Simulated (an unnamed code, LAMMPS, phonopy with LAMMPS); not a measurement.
# Na2ICl (R-3m): interatomic potentials against DFT phonons

Wanted: phonons and thermal properties of Na2ICl (R-3m) from fitted potentials, beside DFT.

Program: the unnamed code. Level of theory: DFT PBE, scalar-relativistic, plane waves, PAW (first level). Results are calculated unless marked as measured.

The structure was built from a prototype and need not be the compound's stable phase.

## (1) Set-up

The structure is trigonal, space group R-3m (No. 166). The conventional cell has a = 4.297 Å, b = 4.297 Å, c = 21.049 Å, α = 90.00°, β = 90.00°, γ = 120.00°. Nearest to Na lie 3 Cl at 3.04 Å and 3 I at 3.04 Å. Nearest to Cl lie 6 Na at 3.04 Å. I has 6 Na at 3.04 Å nearest. Farther neighbours and most contacts between anions are not listed.

Coordinates:

```cif
data_structure
_symmetry_space_group_name_H-M 'P 1'
_symmetry_Int_Tables_number 1
_cell_length_a 7.4419
_cell_length_b 7.4419
_cell_length_c 7.4419
_cell_angle_alpha 33.557
_cell_angle_beta 33.557
_cell_angle_gamma 33.557
_cell_volume 112.17
loop_
_atom_site_label
_atom_site_type_symbol
_atom_site_fract_x
_atom_site_fract_y
_atom_site_fract_z
_atom_site_occupancy
Na1 Na 0.75000 0.75000 0.75000 1
Na2 Na 0.25000 0.25000 0.25000 1
Cl3 Cl 0.00000 0.00000 0.00000 1
I4 I 0.50000 0.50000 0.50000 1
```

## (2) A first look

A cheap run with smearing and empty bands tells whether the crystal has a gap, which sets the smearing width and the k meshes later on.

File input.yaml:

```yaml
crystal:
  lattice:
    - [2.14830423, 1.24032403, 7.01633224]
    - [-2.14830423, 1.24032403, 7.01633224]
    - [0.0, -2.48064805, 7.01633224]
  atoms:
    - { symbol: Na, position: [0.75, 0.75, 0.75] }
    - { symbol: Na, position: [0.25, 0.25, 0.25] }
    - { symbol: Cl, position: [0.0, 0.0, 0.0] }
    - { symbol: I, position: [0.5, 0.5, 0.5] }
kpoints:
  mp_grid: { grid: [6, 6, 6] }
hamiltonian:
  xc: pbe
scf:
  occupations: { method: gaussian, width: 0.1 }
output:
  forces: true
  stress: true
  eigenvalues: true
```

The run is started by

```
$ dft run input.yaml --threads 2 --pin off --max-ram 5120MiB --backend cpu --events-out ev --progress --plain --runs-dir out
```

Numbers of over 12 decimals in the logs are rounded to 6 here.

Output:

```text
basis.fft_grid_basis auto: the FFT boxes are laid along the combinations [[1, 0, -1], [0, 1, -1], [0, 0, 1]] of the cell's own vectors, 4.297, 4.297 and 7.442 Å long. The dense box has 30×30×50 points. Along the cell's own vectors, as sized, it would have 50×50×50, 2.78 times as many. Of the 12 symmetry operations that the crystal satisfies within crystal.symmetry.tolerance (time reversal apart; of a slab, those that [...]
Engine: dft, aarch64-unknown-linux-gnu
Pseudopotentials: kind: paw
Pseudopotential: Na, paw, valence charge 9, recommended cutoff 420 eV (normal), Na.paw
Pseudopotential: Cl, paw, valence charge 7, recommended cutoff 420 eV (normal), Cl.paw
Pseudopotential: I, paw, valence charge 17, recommended cutoff 420 eV (normal), I.paw
Functional definition: PBE
  parameter kappa = 0.804
  parameter beta = 0.066725
  exchange = pbe_x(kappa = kappa, mu = beta*pi^2/3)
  correlation = pbe_c(beta = beta)
[...]
E_smearing   = -0.000000  (= −TS)
  E_closure    = -0.000000  (closes the sum)
  Σ components = -11571.172003   (vs F -11571.172003, Δ=0.00e0)
--- Forces (eV/Å), atoms counted from 1 ---
  atom   1  Na     0.00000000    -0.00000000    -0.65426928
  atom   2  Na     0.00000000     0.00000000     0.65426928
  atom   3  Cl     0.00000000    -0.00000000     0.00000000
  atom   4  I     -0.00000000     0.00000000     0.00000000
  max |Σ_I F_I| component: 1.45e-19 eV/Å
--- Stress (GPa, compression-positive) ---
        1.239959       0.000000      -0.000000
        0.000000       1.239959      -0.000000
       -0.000000      -0.000000       0.911578
  P = ⅓ Tr σ = 1.1305 GPa (11.305 kbar)
--- Band table (eV; the first three rows and the last of 32) ---
  k-point 0: bands = [... 17 lower, 1.7511, 2.2075, 2.5943, 2.5943, 6.5455, 8.2384, 10.7976, 10.7976]
  k-point 1: bands = [... 17 lower, 1.6995, 1.8537, 2.1283, 2.4429, 7.2632, 8.9526, 10.1586, 10.6373]
  k-point 2: bands = [... 17 lower, 0.9822, 1.6026, 1.8822, 2.1684, 8.3837, 8.9119, 9.4920, 10.9751]
  k-point 31: bands = [... 17 lower, 1.7683, 1.7683, 2.5673, 2.5673, 7.9332, 8.0043, 10.0420, 10.9670]
[key lines of the parts left out:]
SCF converged after 11 iterations
Free energy (F): -11571.172003 eV
Fermi energy:    4.570941 eV
```

Run time: 5.3 s. Hardware: 2 threads of Arm Neoverse N1, shared host; peak memory 0.39 GiB.

Numbers from this step:

```
pressure          : 1.130 GPa
gap on the k-mesh : 3.951 eV
volume per atom   : 28.04 Å³
```

A gap of 4.0 eV opens on this mesh, so the crystal is taken as an insulator; the start stands at 1.1 GPa.

## (3) Rough relaxation

The start is far from rest, so a first relaxation with loose thresholds takes it most of the way.

Changes to input.yaml since step 2:

```diff
@@ -20 +20,6 @@
   eigenvalues: true
+relax:
+  adjacent_minimum: "off"
+  f_tol: 0.05
+  max_steps: 80
+  cell: { stress_tol: 0.5 }
```

Output:

```text
[...]
Crystal: 4 atoms, lattice volume = 112.174 Å³
Basis set: ecut = 420 eV, 2171 PW (Γ), FFT grids on a1−a3, a2−a3, a3, exchange–correlation on 60×60×100 points (8 copies of the dense FFT grid, shifted against one another)
Bands: 26, of which v1, the nominal top of the filled ones, is band 21 counted from 1 (20 counted from 0)
Symmetry: 12 space group operations
[...]
k-points: 32 of 216
[...]
SCF iter   1: F=—  HF=-11571.173033 eV  |F-HF|=—  |Δ(HF+E_count)|=         —  Δρ=5.69e-4  dr2=5.31e-4  ethr=1.77e-3  ⟨swp⟩=7.1  Hψ=3921  notcnv=0
[...]
SCF iter  11: F=-11571.172003 eV  HF=-11571.172003 eV  |F-HF|=4.26e-10  |Δ(HF+E_count)|=   3.44e-8  Δρ=7.65e-7  dr2=7.04e-10  ethr=2.38e-10  ⟨swp⟩=9.3  Hψ=3946  notcnv=0
SCF 1 converged in 11 iterations: F = -11571.172003 eV  dr2 = 7.04e-10
[...]
k-point 0: bands = [... 17 lower, 0.9792, 1.9784, 2.7977, 2.7977, 6.0100, 8.1368, 10.8524, 10.8524, ... 1 higher]
  k-point 1: bands = [... 17 lower, 0.9297, 1.9201, 2.0992, 2.6577, 6.6906, 8.8742, 9.9191, 10.5331, ... 1 higher]
  k-point 2: bands = [... 17 lower, 0.8349, 1.0841, 1.7685, 2.4047, 7.9299, 8.7143, 9.3641, 10.3438, ... 1 higher]
  k-point 31: bands = [... 17 lower, 0.9847, 1.0985, 2.7826, 2.7826, 7.2916, 7.8390, 9.8163, 11.1677, ... 1 higher]
--- Relaxed structure (2 steps of the walk, 2 accepted, 1 SCFs on fresh bases) ---
  F+E_penalty+E_count = -11571.31514770 eV   max|allowed force component| = 4.207e-2 eV/Å   (the final SCF, on the basis selected at the relaxed cell)
  cell:  # Å, volume = 115.7217 Å³
    - [2.175445, 1.255994, 7.058749]
    - [-2.175445, 1.255994, 7.058749]
    - [0, -2.511988, 7.058749]
  atoms:
    - { symbol: Na, position: [0.740736, 0.740736, 0.740736] }
    - { symbol: Na, position: [0.259264, 0.259264, 0.259264] }
    - { symbol: Cl, position: [3.296543769543241e-19, 3.2965437695432397e-19, 3.2965437761877616e-19] }
    - { symbol: I, position: [0.500000, 0.500000, 0.500000] }
[key lines of the parts left out:]
SCF converged after 5 iterations
Free energy (F): -11571.315148 eV
Fermi energy:    4.405728 eV
P = ⅓ Tr σ = -0.0798 GPa (-0.798 kbar)
```

Elapsed: 16 s, on 2 threads; peak memory 0.41 GiB.

The steps of the relaxation:

```
step  energy less that of the first step (eV)  largest force component (eV/Å)  pressure (GPa)  volume (Å³)
   1                                   0.0000                          0.6543            1.13       112.17
   2                                  -0.1430                          0.0420           -0.08       115.72
  3*                                  -0.1431                          0.0421           -0.08       115.72
```

Relaxation steps marked * repeat the geometry before them on a plane-wave basis chosen anew for their cell, so energy and pressure can jump there.

The run keeps the 12 symmetry operations that it works with, so distortions that break them were not tested.

```
conventional cell, symmetrised  before   after  change
                         a (Å)   4.297   4.351  +1.3 %
                         b (Å)   4.297   4.351  +1.3 %
                         c (Å)  21.049  21.176  +0.6 %
              volume (Å³/atom)   28.04   28.93  +3.2 %
```

The atoms that moved most (Å, as changes of fractional coordinates times the final cell):

```
atom     dx     dy      dz  length
 Na1  0.000  0.000  -0.196   0.196
 Na2  0.000  0.000   0.196   0.196
```

The relaxed structure:

```cif
data_structure
_symmetry_space_group_name_H-M 'P 1'
_symmetry_Int_Tables_number 1
_cell_length_a 7.4924
_cell_length_b 7.4924
_cell_length_c 7.4924
_cell_angle_alpha 33.758
_cell_angle_beta 33.758
_cell_angle_gamma 33.758
_cell_volume 115.72
loop_
_atom_site_label
_atom_site_type_symbol
_atom_site_fract_x
_atom_site_fract_y
_atom_site_fract_z
_atom_site_occupancy
Na1 Na 0.74074 0.74074 0.74074 1
Na2 Na 0.25926 0.25926 0.25926 1
Cl3 Cl 0.00000 0.00000 0.00000 1
I4 I 0.50000 0.50000 0.50000 1
```

Numbers from this step:

- pressure: -0.07982 GPa
- gap on the k-mesh: 3.212 eV
- volume per atom: 28.93 Å³

## (4) Relaxation

Harmonic phonons need atoms free of forces, and the cell at zero pressure is wanted, so the reference level first brings cell and atoms to rest.

File input.yaml:

```yaml
crystal:
  lattice:
    - [2.1754451476, 1.2559938432, 7.0587491593]
    - [-2.1754451476, 1.2559938432, 7.0587491593]
    - [0.0, -2.5119876814, 7.0587491602]
  atoms:
    - { symbol: Na, position: [0.7407359005, 0.7407359005, 0.7407359005] }
    - { symbol: Na, position: [0.2592640995, 0.2592640995, 0.2592640995] }
    - { symbol: Cl, position: [0.0, 0.0, 0.0] }
    - { symbol: I, position: [0.5, 0.5, 0.5] }
kpoints:
  mp_grid: { grid: [6, 6, 6] }
hamiltonian:
  xc: pbe
scf:
  occupations: { method: gaussian, width: 0.02 }
output:
  forces: true
  stress: true
  eigenvalues: true
  write_density: true
  write_potential: true
  elf: true
  volumetric_format: npy
relax:
  adjacent_minimum: "off"
  f_tol: 0.005
  max_steps: 80
  cell: { stress_tol: 0.05 }
```

Output:

```text
[...]
Crystal: 4 atoms, lattice volume = 115.722 Å³
Basis set: ecut = 420 eV, 2291 PW (Γ), FFT grids on a1−a2, a2, −a2+a3, exchange–correlation on 60×108×60 points (8 copies of the dense FFT grid, shifted against one another)
Bands: 26, of which v1, the nominal top of the filled ones, is band 21 counted from 1 (20 counted from 0)
Symmetry: 12 space group operations
[...]
k-points: 32 of 216
[...]
SCF iter   1: F=—  HF=-11571.316442 eV  |F-HF|=—  |Δ(HF+E_count)|=         —  Δρ=5.43e-4  dr2=7.72e-4  ethr=1.77e-3  ⟨swp⟩=7.8  Hψ=4080  notcnv=0
[...]
SCF iter   9: F=-11571.315148 eV  HF=-11571.315148 eV  |F-HF|=1.16e-9  |Δ(HF+E_count)|=   3.88e-8  Δρ=1.14e-6  dr2=2.27e-9  ethr=2.38e-10  ⟨swp⟩=13.9  Hψ=5672  notcnv=0
SCF 1 converged in 9 iterations: F = -11571.315148 eV  dr2 = 2.27e-9
[...]
relax step   1: F+E_penalty+E_count = -11571.31514770 eV  Δ(F+E_penalty+E_count) = +0.000e0 eV  max|allowed force component| = 4.206e-2 eV/Å  Δτ_max = 0.0000 Å  P = -0.080 GPa  Ω = 115.722 Å³  (9 SCF iters, dr2 threshold 1.00e-7 eV, accepted)
[...]
relax step   2: F+E_penalty+E_count = -11571.31612614 eV  Δ(F+E_penalty+E_count) = -9.784e-4 eV  max|allowed force component| = 9.571e-3 eV/Å  Δτ_max = 0.0118 Å  P = -0.056 GPa  Ω = 115.465 Å³  energy of the carried Pulay correction = +1.212e-5 eV  (5 SCF iters, dr2 threshold 1.11e-7 eV, accepted)
[...]
relax step   4: F+E_penalty+E_count = -11571.31633473 eV  Δ(F+E_penalty+E_count) = +3.088e-5 eV  max|allowed force component| = 3.167e-3 eV/Å  Δτ_max = 0.0000 Å  P = -0.011 GPa  Ω = 115.150 Å³  stress off target by 1.94e-2 GPa  SCF on the basis re-selected at this cell (its energy is not comparable with the rows above)  (5 SCF iters)
basis re-selected at this cell: Δ(F+E_penalty+E_count) = +3.088e-5 eV, ΔP = +0.000 GPa vs the last step (what re-selecting the basis moved, of the pressure what is left beyond the Pulay correction that the steps carried, after the strain that the cell walked since its last selection, with what the two solves' SCF thresholds leave and, on support functions, any second-order correction that the steps lacked; it is no m [...]
SCF converged after 5 iterations
Free energy (F): -11571.316335 eV
[...]
Internal energy: -11571.316335 eV  (E = F + TS)
E sigma→0 (E₀):  -11571.316335 eV
Fermi energy:    4.474488 eV
[...]
--- Forces (eV/Å), atoms counted from 1 ---
  atom   1  Na    -0.00000000     0.00000000     0.00316695
  atom   2  Na     0.00000000    -0.00000000    -0.00316695
  atom   3  Cl     0.00000000    -0.00000000     0.00000000
  atom   4  I      0.00000000     0.00000000    -0.00000000
  max |Σ_I F_I| component: 8.67e-19 eV/Å
--- Stress (GPa, compression-positive) ---
       -0.019369       0.000000       0.000000
        0.000000      -0.019369       0.000000
        0.000000       0.000000       0.004434
  P = ⅓ Tr σ = -0.0114 GPa (-0.114 kbar)
--- Band table (eV; the first three rows and the last of 32) ---
  k-point 0: bands = [... 17 lower, 0.9681, 2.0055, 2.9075, 2.9075, 6.0413, 8.2262, 10.9588, 10.9588, ... 1 higher]
  k-point 1: bands = [... 17 lower, 0.9175, 1.9527, 2.1934, 2.7645, 6.7232, 8.9739, 9.9945, 10.6058, ... 1 higher]
  k-point 2: bands = [... 17 lower, 0.8205, 1.1583, 1.8161, 2.5064, 7.9697, 8.7835, 9.4235, 10.3445, ... 1 higher]
  k-point 31: bands = [... 17 lower, 0.9730, 1.1462, 2.8933, 2.8933, 7.3088, 7.9291, 9.8427, 11.2922, ... 1 higher]
--- Relaxed structure (3 steps of the walk, 3 accepted, 1 SCFs on fresh bases) ---
[...]
cell:  # Å, volume = 115.1496 Å³
    - [2.166309, 1.250719, 7.083221]
    - [-2.166309, 1.250719, 7.083221]
    - [0, -2.501438, 7.083221]
  atoms:
    - { symbol: Na, position: [0.739955, 0.739955, 0.739955] }
    - { symbol: Na, position: [0.260045, 0.260045, 0.260045] }
    - { symbol: Cl, position: [0, 0, 0] }
    - { symbol: I, position: [0.5, 0.5, 0.500000] }
```

Elapsed: 22 s, on 2 threads; peak memory 0.43 GiB.

Relaxation path:

```
step  energy less that of the first step (eV)  largest force component (eV/Å)  pressure (GPa)  volume (Å³)
   1                                   0.0000                          0.0421           -0.08       115.72
   2                                  -0.0010                          0.0096           -0.06       115.46
   3                                  -0.0012                          0.0032           -0.01       115.15
  4*                                  -0.0012                          0.0032           -0.01       115.15
```

Relaxation steps marked * repeat the geometry before them on a plane-wave basis chosen anew for their cell, so energy and pressure can jump there.

Forces are held to the 12 operations that the run works with; a distortion that breaks them can't arise in this run.

```
conventional cell, symmetrised  before   after  change
                         a (Å)   4.351   4.333  -0.4 %
                         b (Å)   4.351   4.333  -0.4 %
                         c (Å)  21.176  21.250  +0.3 %
              volume (Å³/atom)   28.93   28.79  -0.5 %
```

The atoms that moved most (Å, as changes of fractional coordinates times the final cell):

```
atom     dx     dy      dz  length
 Na2  0.000  0.000   0.017   0.017
 Na1  0.000  0.000  -0.017   0.017
```

Worked out from the results:

| Item | Value |
| --- | --- |
| pressure | -0.01143 GPa |
| gap on the k-mesh | 3.134 eV |
| volume per atom | 28.79 Å³ |

## (5) Tight relaxation

Linear response wants forces and stress near zero, so the relaxation is tightened. Mesh or smearing change with it, which can move the cell a little.

File input.yaml:

```yaml
crystal:
  lattice:
    - [2.166309204, 1.2507192037, 7.0832205099]
    - [-2.166309204, 1.2507192037, 7.0832205099]
    - [0.0, -2.5014384024, 7.0832205108]
  atoms:
    - { symbol: Na, position: [0.7399553178, 0.7399553178, 0.7399553178] }
    - { symbol: Na, position: [0.2600446822, 0.2600446822, 0.2600446822] }
    - { symbol: Cl, position: [0.0, 0.0, 0.0] }
    - { symbol: I, position: [0.5, 0.5, 0.5] }
kpoints:
  mp_grid: { grid: [6, 6, 6] }
hamiltonian:
  xc: pbe
scf:
  occupations: { method: fixed }
output:
  forces: true
  stress: true
  eigenvalues: true
relax:
  adjacent_minimum: "off"
  f_tol: 0.001
  max_steps: 60
  cell: { stress_tol: 0.01 }
```

Output:

```text
[...]
Crystal: 4 atoms, lattice volume = 115.150 Å³
Basis set: ecut = 420 eV, 2297 PW (Γ), FFT grids on a1−a3, a2−a3, a3, exchange–correlation on 60×60×108 points (8 copies of the dense FFT grid, shifted against one another)
Bands: 26, of which v1, the nominal top of the filled ones, is band 21 counted from 1 (20 counted from 0)
Symmetry: 12 space group operations
[...]
k-points: 32 of 216
[...]
SCF iter   1: F=—  HF=-11571.318105 eV  |F-HF|=—  |Δ(HF+E_count)|=         —  Δρ=4.70e-4  dr2=5.17e-4  ethr=1.77e-3  ⟨swp⟩=5.3  Hψ=3024  notcnv=0  defer=95
[...]
SCF iter  10: F=-11571.316335 eV  HF=-11571.316335 eV  |F-HF|=2.75e-10  |Δ(HF+E_count)|=   7.28e-8  Δρ=8.52e-7  dr2=6.56e-10  ethr=2.38e-10  ⟨swp⟩=12.7  Hψ=4650  notcnv=0
SCF 1 converged in 10 iterations: F = -11571.316335 eV  dr2 = 6.56e-10
[...]
relax step   1: F+E_penalty+E_count = -11571.31633473 eV  Δ(F+E_penalty+E_count) = +0.000e0 eV  max|allowed force component| = 3.174e-3 eV/Å  Δτ_max = 0.0000 Å  P = -0.011 GPa  Ω = 115.150 Å³  (10 SCF iters, dr2 threshold 1.00e-7 eV, accepted)
[...]
relax step   2: F+E_penalty+E_count = -11571.31634744 eV  Δ(F+E_penalty+E_count) = -1.272e-5 eV  max|allowed force component| = 1.522e-4 eV/Å  Δτ_max = 0.0011 Å  P = -0.004 GPa  Ω = 115.113 Å³  energy of the carried Pulay correction = +1.760e-6 eV  (5 SCF iters, dr2 threshold 9.33e-10 eV, accepted)
[...]
relax step   3: F+E_penalty+E_count = -11571.31634766 eV  Δ(F+E_penalty+E_count) = -2.206e-7 eV  max|allowed force component| = 1.532e-4 eV/Å  Δτ_max = 0.0000 Å  P = -0.004 GPa  Ω = 115.113 Å³  stress off target by 8.05e-3 GPa  SCF on the basis re-selected at this cell (its energy is not comparable with the rows above)  (6 SCF iters)
[...]
SCF converged after 6 iterations
Free energy (F): -11571.316348 eV
[...]
Internal energy: -11571.316348 eV  (E = F + TS)
E sigma→0 (E₀):  -11571.316348 eV
Fermi energy:    2.909924 eV
[...]
--- Forces (eV/Å), atoms counted from 1 ---
  atom   1  Na     0.00000000     0.00000000     0.00015317
  atom   2  Na    -0.00000000    -0.00000000    -0.00015317
  atom   3  Cl     0.00000000     0.00000000     0.00000000
  atom   4  I      0.00000000     0.00000000     0.00000000
  max |Σ_I F_I| component: 5.78e-19 eV/Å
--- Stress (GPa, compression-positive) ---
       -0.008052       0.000000       0.000000
        0.000000      -0.008052       0.000000
        0.000000       0.000000       0.004587
  P = ⅓ Tr σ = -0.0038 GPa (-0.038 kbar)
--- Band table (eV; the first three rows and the last of 32) ---
  k-point 0: bands = [... 17 lower, 0.9736, 2.0061, 2.9099, 2.9099, 6.0459, 8.2301, 10.9643, 10.9643, ... 1 higher]
  k-point 1: bands = [... 17 lower, 0.9229, 1.9534, 2.1946, 2.7666, 6.7280, 8.9783, 9.9999, 10.6086, ... 1 higher]
  k-point 2: bands = [... 17 lower, 0.8257, 1.1580, 1.8170, 2.5081, 7.9746, 8.7873, 9.4246, 10.3477, ... 1 higher]
  k-point 31: bands = [... 17 lower, 0.9784, 1.1461, 2.8957, 2.8957, 7.3138, 7.9323, 9.8431, 11.2954, ... 1 higher]
--- Relaxed structure (2 steps of the walk, 2 accepted, 1 SCFs on fresh bases) ---
[...]
cell:  # Å, volume = 115.1126 Å³
    - [2.165607, 1.250314, 7.085540]
    - [-2.165607, 1.250314, 7.085540]
    - [0, -2.500627, 7.085540]
  atoms:
    - { symbol: Na, position: [0.740005, 0.740005, 0.740005] }
    - { symbol: Na, position: [0.259995, 0.259995, 0.259995] }
    - { symbol: Cl, position: [0, 0, 0] }
    - { symbol: I, position: [0.500000, 0.500000, 0.500000] }
```

Elapsed: 15 s, on 2 threads; peak memory 0.42 GiB; 30 s of CPU time.

Little changed from the start: no atom moved by 0.005 Å and no cell edge by 0.1 %.

Worked out from the results:

| Quantity | Value |
| --- | --- |
| pressure | -0.003839 GPa |
| gap on the k-mesh | 3.136 eV |
| volume per atom | 28.78 Å³ |

The pressure is down to 0.004 GPa, small enough for phonons.

(Part 1 of 5 ends here.)

[Host names and launcher messages were left out of these logs when they were recorded.]

[Logs are printed without paths, hosts, clocks, repeated set-up lines and the standing remarks that a program may print on its own settings, such as how far it seeks lower states.]

[Hosts, paths, dates, database ids (printed as entryN), source tags and the programs' standing remarks are cut or masked in the printed files.]
